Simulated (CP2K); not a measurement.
**NEXAFS of aniline from linear-response TDDFT**

Aim: the absorption lines of gas-phase aniline (C K edge), atom by atom, and how they depend on functional, basis and the core-level correction.

Method: linear-response TDDFT with core-valence separation, all-electron GAPW, in CP2K 2026.2.

## Step 1: Starting point

Bond lengths: N1–C2 1.400 Å, C2–C3 1.397 Å, C3–C4 1.397 Å, C4–C5 1.393 Å, C5–C6 1.393 Å, C2–C7 1.397 Å, C6–C7 1.398 Å, N1–H8 1.015 Å, N1–H9 1.015 Å, C3–H10 1.087 Å, C4–H11 1.087 Å, C5–H12 1.087 Å, C6–H13 1.087 Å, C7–H14 1.086 Å. Angles: N1–C2–C3 120.3°, N1–C2–C7 120.3°, C3–C2–C7 118.6°, C2–N1–H8 113.6°, C2–N1–H9 113.6°, H8–N1–H9 112.3°, C2–C3–C4 120.7°, C2–C3–H10 120.2°, C4–C3–H10 119.1°, C3–C4–C5 120.0°, C3–C4–H11 119.9°, C5–C4–H11 120.1°, C4–C5–C6 119.7°, C4–C5–H12 120.1°.

## Step 2: Relaxing the start structure

The start structure is a rough guess, built from the bonding pattern.

Input file run.inp:

```
&GLOBAL
  PROJECT mol
  RUN_TYPE GEO_OPT
  PRINT_LEVEL LOW
  PREFERRED_DIAG_LIBRARY SCALAPACK
&END GLOBAL
&MOTION
  &GEO_OPT
    OPTIMIZER BFGS
    MAX_ITER 60
    MAX_FORCE 6.0E-4
    MAX_DR 6.0E-3
    RMS_DR 3.0E-3
  &END GEO_OPT
&END MOTION
&FORCE_EVAL
  &DFT
    BASIS_SET_FILE_NAME BASIS_MOLOPT_UZH
    POTENTIAL_FILE_NAME POTENTIAL_UZH
    CHARGE 0
    &MGRID
      CUTOFF 320
      REL_CUTOFF 40
    &END MGRID
    &SCF
      EPS_SCF 1.0E-6
      MAX_SCF 60
    &END SCF
    &XC
      &XC_FUNCTIONAL PBE
      &END XC_FUNCTIONAL
    &END XC
  &END DFT
  &SUBSYS
    &CELL
      ABC 13 13 13
      PERIODIC XYZ
    &END CELL
    &TOPOLOGY
      &CENTER_COORDINATES
      &END CENTER_COORDINATES
    &END TOPOLOGY
    &COORD
      N     2.272000   -0.356900    0.317200
      C     0.914000   -0.118600    0.072700
      C     0.307000    1.047500    0.546400
      C    -1.070200    1.241500    0.410500
      C    -1.860100    0.248700   -0.164300
      C    -1.274400   -0.943000   -0.584600
      C     0.103400   -1.131500   -0.446200
      H     2.684800   -1.039400   -0.310400
      H     2.827800    0.489600    0.386100
      H     0.903600    1.818100    1.026800
      H    -1.525600    2.161300    0.767000
      H    -2.932100    0.395000   -0.265400
      H    -1.889600   -1.732800   -1.006900
      H     0.539200   -2.079600   -0.748800
    &END COORD
    &KIND N
      BASIS_SET TZV2P-MOLOPT-PBE-GTH-q5
      POTENTIAL GTH-PBE-q5
    &END KIND
    &KIND C
      BASIS_SET TZV2P-MOLOPT-PBE-GTH-q4
      POTENTIAL GTH-PBE-q4
    &END KIND
    &KIND H
      BASIS_SET TZV2P-MOLOPT-PBE-GTH-q1
      POTENTIAL GTH-PBE-q1
    &END KIND
  &END SUBSYS
&END FORCE_EVAL
```

The run is started by

```console
> OMP_NUM_THREADS=4 cp2k.psmp -i run.inp -o run.out
```

Numbers of over 12 decimals in the logs are rounded to 6 here.

The log of the run:

```text
 [... set-up and first SCF ...]
    15 DIIS/Diag.  0.87E-06    1.1     0.00000049       -48.2353656735 -9.68E-12
  *** SCF run converged in    15 steps ***
  Electronic density on regular grids:        -36.0000000000       -0.0000000000
  Core density on regular grids:               35.9999999973       -0.0000000027
  Total charge density on r-space grids:       -0.0000000027
  Total charge density g-space grids:          -0.0000000027
  Overlap energy of the core charge distribution:               3.27146e-06
[...]
Total charge density on r-space grids:       -0.0000000026
  Total charge density g-space grids:          -0.0000000026
  Overlap energy of the core charge distribution:               2.96486e-06
  Self energy of the core charge distribution:               -114.681934
  Core Hamiltonian energy:                                     35.862559
  Hartree energy:                                              46.067758
  Exchange-correlation energy:                                -15.485234
  Total energy:                                               -48.236847
 ENERGY| Total FORCE_EVAL ( QS ) energy [hartree]            -48.236847
```

Run time: 2.6 min. Hardware: 4 threads of Arm Neoverse V1, shared host; peak memory 1.3 GiB.

The optimisation converged. Bond lengths (Å): N1–C2 1.399, C2–C3 1.407, C2–C7 1.407, C3–C4 1.394, C4–C5 1.399, C5–C6 1.399, C6–C7 1.395, N–H 1.016, C–H 1.089 to 1.092.

## Step 3: C K edge, PBEh(45%), aug-cc-pVDZ

One atom of each bonding pattern is excited: C2 (bonded to 2 C and N), C3 (bonded to 2 C and H), counted 2 times, C4 (bonded to 2 C and H), counted 2 times and C5 (bonded to 2 C and H).

Input file run.inp:

```
&GLOBAL
  PROJECT mol
  RUN_TYPE ENERGY
  PRINT_LEVEL LOW
  PREFERRED_DIAG_LIBRARY SCALAPACK
&END GLOBAL
&FORCE_EVAL
  &DFT
    BASIS_SET_FILE_NAME EMSL_BASIS_SETS
    POTENTIAL_FILE_NAME POTENTIAL
    AUTO_BASIS RI_XAS MEDIUM
    CHARGE 0
    &MGRID
      CUTOFF 300
      REL_CUTOFF 50
      NGRIDS 5
    &END MGRID
    &QS
      METHOD GAPW
    &END QS
    &POISSON
      PERIODIC NONE
      PSOLVER WAVELET
    &END POISSON
    &SCF
      SCF_GUESS ATOMIC
      EPS_SCF 1.0E-07
      MAX_SCF 60
    &END SCF
    &XC
      &XC_FUNCTIONAL
        &HYB_GGA_XC_PBEH
          _BETA 0.45
        &END HYB_GGA_XC_PBEH
      &END XC_FUNCTIONAL
      &HF
        FRACTION 0.45
        &MEMORY
          MAX_MEMORY 6000
        &END MEMORY
      &END HF
    &END XC
    &XAS_TDP
      &DONOR_STATES
        DEFINE_EXCITED BY_INDEX
        ATOM_LIST 2 3 4 5
        STATE_TYPES 1s 1s 1s 1s
        N_SEARCH 7
        LOCALIZE
      &END DONOR_STATES
      TAMM_DANCOFF T
      N_EXCITED 30
      GRID C 150 200
      &KERNEL
        RI_REGION 3
        &XC_FUNCTIONAL
          &HYB_GGA_XC_PBEH
            _BETA 0.45
          &END HYB_GGA_XC_PBEH
        &END XC_FUNCTIONAL
        &EXACT_EXCHANGE
          FRACTION 0.45
        &END EXACT_EXCHANGE
      &END KERNEL
    &END XAS_TDP
    &LOCALIZE
    &END LOCALIZE
  &END DFT
  &SUBSYS
    &CELL
      ABC 14 14 14
      PERIODIC NONE
    &END CELL
    &TOPOLOGY
      &CENTER_COORDINATES
      &END CENTER_COORDINATES
    &END TOPOLOGY
    &COORD
      N     2.282887   -0.328891    0.292438
      C     0.908879   -0.133378    0.115348
      C     0.295179    1.054412    0.554358
      C    -1.082421    1.227761    0.426814
      C    -1.880013    0.225896   -0.136880
      C    -1.273694   -0.957951   -0.570089
      C     0.103772   -1.141071   -0.446660
      H     2.707795   -1.014043   -0.325039
      H     2.835677    0.520518    0.357508
      H     0.907376    1.841816    0.997793
      H    -1.535473    2.158382    0.770521
      H    -2.955497    0.366331   -0.236285
      H    -1.878966   -1.749844   -1.012438
      H     0.564500   -2.069940   -0.787389
    &END COORD
    &KIND N
      BASIS_SET aug-cc-pVDZ
      POTENTIAL ALL
    &END KIND
    &KIND C
      BASIS_SET aug-cc-pVDZ
      POTENTIAL ALL
    &END KIND
    &KIND H
      BASIS_SET aug-cc-pVDZ
      POTENTIAL ALL
    &END KIND
  &END SUBSYS
&END FORCE_EVAL
```

The log of the run:

```text
[banner, memory and clock lines left out]
 [... set-up lines ...]
 [... banner ...]
 TOTAL NUMBERS AND MAXIMUM NUMBERS
  Total number of            - Atomic kinds:                                   3
                             - Atoms:                                         14
                             - Shell sets:                                    91
                             - Shells:                                        98
                             - Primitive Cartesian functions:                168
                             - Cartesian basis functions:                    238
                             - Spherical basis functions:                    224
  Maximum angular momentum of the orbital basis functions:                     2
 SCF PARAMETERS         Density guess:                                    ATOMIC
                        max_scf:                                              60
                        max_scf_history:                                       0
                        max_diis:                                              4
                        eps_scf:                                        1.00E-07
                        eps_scf_history:                                0.00E+00
                        eps_diis:                                       1.00E-01
                        eps_eigval:                                     1.00E-05
                        level_shift [a.u.]:                             0.000000
                        Mixing method:                           DIRECT_P_MIXING
                        No outer SCF
 Extrapolation method: initial_guess
 Number of electrons:                                                         50
 Number of occupied orbitals:                                                 25
 Number of molecular orbitals:                                                25
 Number of orbital functions:                                                224
 Number of independent orbital functions:                                    224
 SCF WAVEFUNCTION OPTIMIZATION
  Step     Update method      Time    Convergence         Total energy    Change
     1 P_Mix/Diag. 0.40E+00   14.9     5.49631806      -289.5699706459 -2.90E+02
     2 P_Mix/Diag. 0.40E+00    3.0     3.26875276      -288.4026048913  1.17E+00
     3 P_Mix/Diag. 0.40E+00    3.0     1.99986384      -287.8698021370  5.33E-01
     4 P_Mix/Diag. 0.40E+00    3.0     1.22187380      -287.6150894650  2.55E-01
     5 P_Mix/Diag. 0.40E+00    2.9     0.74553551      -287.4864202197  1.29E-01
     6 P_Mix/Diag. 0.40E+00    2.9     0.45413142      -287.4181687202  6.83E-02
     7 P_Mix/Diag. 0.40E+00    2.9     0.27603105      -287.3805412230  3.76E-02
     8 P_Mix/Diag. 0.40E+00    2.9     0.16734245      -287.3592037838  2.13E-02
     9 P_Mix/Diag. 0.40E+00    2.9     0.10115391      -287.3468656441  1.23E-02
    10 P_Mix/Diag. 0.40E+00    3.0     0.06094801      -287.3396378216  7.23E-03
    11 DIIS/Diag.  0.45E-03    3.0     0.03594559      -287.3353675965  4.27E-03
    12 DIIS/Diag.  0.15E-04    2.9     0.00006808      -287.3290663048  6.30E-03
    13 DIIS/Diag.  0.50E-05    2.9     0.00003822      -287.3290663056 -8.68E-10
    14 DIIS/Diag.  0.39E-05    2.9     0.00001730      -287.3290663057 -3.72E-11
    15 DIIS/Diag.  0.74E-06    3.0     0.00000492      -287.3290663057 -2.50E-11
    16 DIIS/Diag.  0.23E-06    3.0     0.00000072      -287.3290663057 -3.35E-12
    17 DIIS/Diag.  0.16E-06    2.9     0.00000030      -287.3290663057  3.98E-13
    18 DIIS/Diag.  0.49E-07    3.1     0.00000011      -287.3290663057 -6.25E-13
    19 DIIS/Diag.  0.15E-07    3.1     0.00000002      -287.3290663057  2.27E-13
  *** SCF run converged in    19 steps ***
  Electronic density on regular grids:        -36.9225279354       13.0774720646
  Core density on regular grids:               50.0000000000       -0.0000000000
  Hard and soft densities (Lebedev):         -280.0683188814     -266.9908464181
  Total Rho_soft + Rho1_hard - Rho1_soft      -50.0000003987
  Total charge density (r-space):              -0.0000003987
  Total Rho_soft + Rho0_soft (g-space):        -0.0000004715
  Overlap energy of the core charge distribution:               1.14454e-05
  Self energy of the core charge distribution:               -232.349374
  Core Hamiltonian energy:                                    -47.997913
  Hartree energy:                                              91.793418
  Exchange-correlation energy:                                 -9.495933
  Hartree-Fock Exchange energy:                               -18.083826
  GAPW| Exc from hard and soft atomic rho1:                   -14.181002
  GAPW| local Eh = 1 center integrals:                        -57.014449
  Total energy:                                              -287.329066
  !===========================================================================!
  !                              XAS TDP                                      !
  !    Starting TDDFPT driven X-rays absorption spectroscopy calculations     !
  !===========================================================================!
  # Create and initialize the XAS_TDP environment
 LOCALIZE| The spread relative to a set of orbitals is computed
 LOCALIZE| Orbitals to be localized: Those with index between          1 and        7
 LOCALIZE| Spread defined by the Berry phase operator
 LOCALIZE| Optimal unitary transformation generated by Jacobi algorithm
  XAS_TDP| Reference calculation: Restricted Closed-Shell Kohn-Sham
  XAS_TDP| Tamm-Dancoff Approximation (TDA): On
  XAS_TDP| Transition Dipole Representation: VELOCITY
  XAS_TDP| EPS_PGF_XAS: 1.0E-05 (= EPS_PGF_ORB)
  XAS_TDP| EPS_FILTER: 1.0E-10
  XAS_TDP| Radial Grid(s) Info: Kind,  na,  nr
                                   C, 150, 200
  XAS_TDP| RI Region's Radius:  3.00 Ang
  XAS_TDP| XC Kernel Functional(s) used for the kernel:
 [... set-up lines ...]
  XAS_TDP| Exact Exchange Kernel: Yes
  EXACT_EXCHANGE| Scale: 0.450
  EXACT_EXCHANGE| Potential : Coulomb
  EXACT_EXCHANGE| EPS_SCREENING: 1.0E-08
  XAS_TDP| Overlap matrix occupation:  1.00
  # Localizing core orbitals for better identification
    Spread Functional     sum_in -w_i ln(|z_in|^2)    sum_in w_i(1-|z_in|^2)
                          sum_in w_i(1-|z_in|^2)/n
    Initial Spread (Berry) :                 0.9191475058        0.9179039746
                                             0.1311291392
    Localization by iterative Jacobi rotation
    Localization  for spin   1 converged in      3 iterations
    Spread Functional     sum_in -w_i ln(|z_in|^2)    sum_in w_i(1-|z_in|^2)
                          sum_in w_i(1-|z_in|^2)/n
    Total Spread (Berry) :                   0.6615903258        0.6609967616
                                             0.0944281088
  # Diagonalize localized MOs wrt the KS matrix in the subspace of each excited
    atom for better donor state identification.
  # Assign the relevant subset of the    7  lowest energy MOs to excited atoms
                    Associated    Associated        Distance to   MO spread (Ang^2)
  Spin  MO index    atom index     atom kind    MO center (Ang)   -w_i ln(|z_ij|^2)
     1         2             2             C          6.309E-05           2.756E-02
     1         4             4             C          6.703E-06           2.757E-02
     1         6             3             C          1.101E-05           2.757E-02
     1         7             5             C          3.070E-06           2.757E-02
  # Integrating the xc kernel on the atomic grids ...
      Excited atom, natoms in RI_REGION:
                 2                   11
                 3                   10
                 4                    9
                 5                    9
  # Computing the RI 3-center Coulomb integrals ...
  # Computing the RI 3-center Exchange integrals for batch    1(/   2) of 2 atoms of kind: C
  # Start of calculations for donor state of type 1s for atom   3 of kind C
    The following localized MO(s) have been associated with the donor state(s)
    based on the overlap with the components of a minimal STO basis:
                                             Spin   MO index     overlap(sum)
                                                1          6          0.97562
    The next best overlap for spin 1 is 0.00000 for MO with index    1
    Mulliken population analysis retricted to the associated MO(s) yields:
                                                  Spin  MO index     charge
                                                     1         6      0.974
    Calculations done:
    First singlet XAS excitation energy (eV):                281.570184
  # Start of calculations for donor state of type 1s for atom   4 of kind C
    The following localized MO(s) have been associated with the donor state(s)
    based on the overlap with the components of a minimal STO basis:
                                             Spin   MO index     overlap(sum)
                                                1          4          0.97824
    The next best overlap for spin 1 is 0.00000 for MO with index    1
    Mulliken population analysis retricted to the associated MO(s) yields:
                                                  Spin  MO index     charge
                                                     1         4      0.977
    Calculations done:
    First singlet XAS excitation energy (eV):                281.419719
  # Computing the RI 3-center Exchange integrals for batch    2(/   2) of 2 atoms of kind: C
  # Start of calculations for donor state of type 1s for atom   2 of kind C
    The following localized MO(s) have been associated with the donor state(s)
    based on the overlap with the components of a minimal STO basis:
                                             Spin   MO index     overlap(sum)
                                                1          2          0.97749
    The next best overlap for spin 1 is 0.00000 for MO with index    1
    Mulliken population analysis retricted to the associated MO(s) yields:
                                                  Spin  MO index     charge
                                                     1         2      0.976
    Calculations done:
    First singlet XAS excitation energy (eV):                282.685816
  # Start of calculations for donor state of type 1s for atom   5 of kind C
    The following localized MO(s) have been associated with the donor state(s)
    based on the overlap with the components of a minimal STO basis:
                                             Spin   MO index     overlap(sum)
                                                1          7          0.97683
    The next best overlap for spin 1 is 0.00000 for MO with index    1
    Mulliken population analysis retricted to the associated MO(s) yields:
                                                  Spin  MO index     charge
                                                     1         7      0.975
    Calculations done:
    First singlet XAS excitation energy (eV):                281.684456
  !===========================================================================!
  !     End of TDDFPT driven X-rays absorption spectroscopy calculations      !
  !===========================================================================!
 ENERGY| Total FORCE_EVAL ( QS ) energy [hartree]           -287.329066
```

Elapsed: 85 s, on 4 threads; peak memory 3 GiB.

224 basis functions. The leading line of an atom is its first one with 35 % of the strongest within 2.5 eV of its lowest line over the strength cut. The first lines with a strength over 0.0015, states within 0.01 eV together:

| atom | energy (eV) | states | strength, one atom |
| --- | --- | --- | --- |
| C2 (bonded to 2 C and N) | 282.69 | 1 | 0.0617 |
|  | 286.18 | 2 | 0.0031 |
|  | 286.83 | 1 | 0.0039 |
|  | 287.63 | 2 | 0.0036 |
|  | 288.24 | 1 | 0.0020 |
|  | 288.64 | 1 | 0.0083 |
|  | 289.03 | 1 | 0.0032 |
| C3 (bonded to 2 C and H), 2 alike | 281.57 | 1 | 0.0458 |
|  | 283.92 | 1 | 0.0108 |
|  | 284.69 | 1 | 0.0021 |
|  | 284.96 | 1 | 0.0018 |
|  | 285.46 | 1 | 0.0019 |
|  | 285.78 | 1 | 0.0021 |
|  | 285.80 | 1 | 0.0035 |
| C4 (bonded to 2 C and H), 2 alike | 281.42 | 1 | 0.0534 |
|  | 284.17 | 1 | 0.0104 |
|  | 285.95 | 1 | 0.0035 |
|  | 285.99 | 1 | 0.0030 |
|  | 287.00 | 1 | 0.0067 |
|  | 287.82 | 1 | 0.0019 |
|  | 288.01 | 1 | 0.0029 |
| C5 (bonded to 2 C and H) | 281.68 | 1 | 0.0501 |
|  | 283.92 | 1 | 0.0093 |
|  | 284.72 | 1 | 0.0015 |
|  | 285.70 | 1 | 0.0026 |
|  | 285.72 | 1 | 0.0021 |
|  | 286.56 | 1 | 0.0044 |
|  | 286.75 | 1 | 0.0054 |

On this uncorrected scale the thresholds (GW2X ionisation energy less its shift, from the run below) lie at C2 287.1, C3 285.8, C4 286.0 and C5 285.7 eV; lines above them are discretised continuum.

Broadened with Gaussians of full width 0.5 eV, alike atoms added (oscillator strength per eV; rows of zeros left out):

| E (eV) | sum | C2 | C3 | C4 |
| --- | --- | --- | --- | --- |
| 280.75 | 0.002 | 0.000 | 0.000 | 0.001 |
| 281.00 | 0.034 | 0.000 | 0.005 | 0.029 |
| 281.25 | 0.213 | 0.000 | 0.056 | 0.145 |
| 281.50 | 0.412 | 0.000 | 0.162 | 0.186 |
| 281.75 | 0.270 | 0.000 | 0.120 | 0.061 |
| 282.00 | 0.060 | 0.001 | 0.023 | 0.005 |
| 282.25 | 0.018 | 0.014 | 0.001 | 0.000 |
| 282.50 | 0.079 | 0.079 | 0.000 | 0.000 |
| 282.75 | 0.110 | 0.110 | 0.000 | 0.000 |
| 283.00 | 0.040 | 0.039 | 0.000 | 0.000 |
| 283.25 | 0.006 | 0.004 | 0.002 | 0.000 |
| 283.50 | 0.012 | 0.000 | 0.008 | 0.001 |
| 283.75 | 0.050 | 0.000 | 0.030 | 0.007 |
| 284.00 | 0.083 | 0.000 | 0.038 | 0.029 |
| 284.25 | 0.054 | 0.000 | 0.013 | 0.036 |
| 284.50 | 0.021 | 0.000 | 0.007 | 0.012 |
| 284.75 | 0.019 | 0.000 | 0.012 | 0.004 |
| 285.00 | 0.019 | 0.000 | 0.010 | 0.006 |
| 285.25 | 0.019 | 0.002 | 0.009 | 0.005 |
| 285.50 | 0.035 | 0.002 | 0.019 | 0.007 |
| 285.75 | 0.057 | 0.002 | 0.026 | 0.020 |
| 286.00 | 0.054 | 0.004 | 0.018 | 0.026 |
| 286.25 | 0.035 | 0.006 | 0.012 | 0.011 |
| 286.50 | 0.036 | 0.004 | 0.014 | 0.004 |
| 286.75 | 0.060 | 0.007 | 0.022 | 0.015 |
| 287.00 | 0.063 | 0.007 | 0.020 | 0.029 |
| 287.25 | 0.050 | 0.005 | 0.023 | 0.018 |
| 287.50 | 0.068 | 0.007 | 0.042 | 0.012 |
| 287.75 | 0.080 | 0.007 | 0.034 | 0.022 |
| 288.00 | 0.071 | 0.006 | 0.018 | 0.026 |
| 288.25 | 0.043 | 0.009 | 0.008 | 0.017 |
| 288.50 | 0.038 | 0.017 | 0.006 | 0.014 |
| 288.75 | 0.046 | 0.021 | 0.009 | 0.014 |
| 289.00 | 0.055 | 0.022 | 0.015 | 0.012 |
| 289.25 | 0.088 | 0.023 | 0.032 | 0.021 |

(Continued in part 2 of 3.)

[Banner, clock and machine lines of the logs are left out without a mark of their own.]

[Logs are printed without paths, hosts, clocks, repeated set-up lines and the standing remarks that a program may print on its own settings, such as how far it seeks lower states.]

[Hosts, paths, dates, database ids (printed as entryN), source tags and the programs' standing remarks are cut or masked in the printed files.]
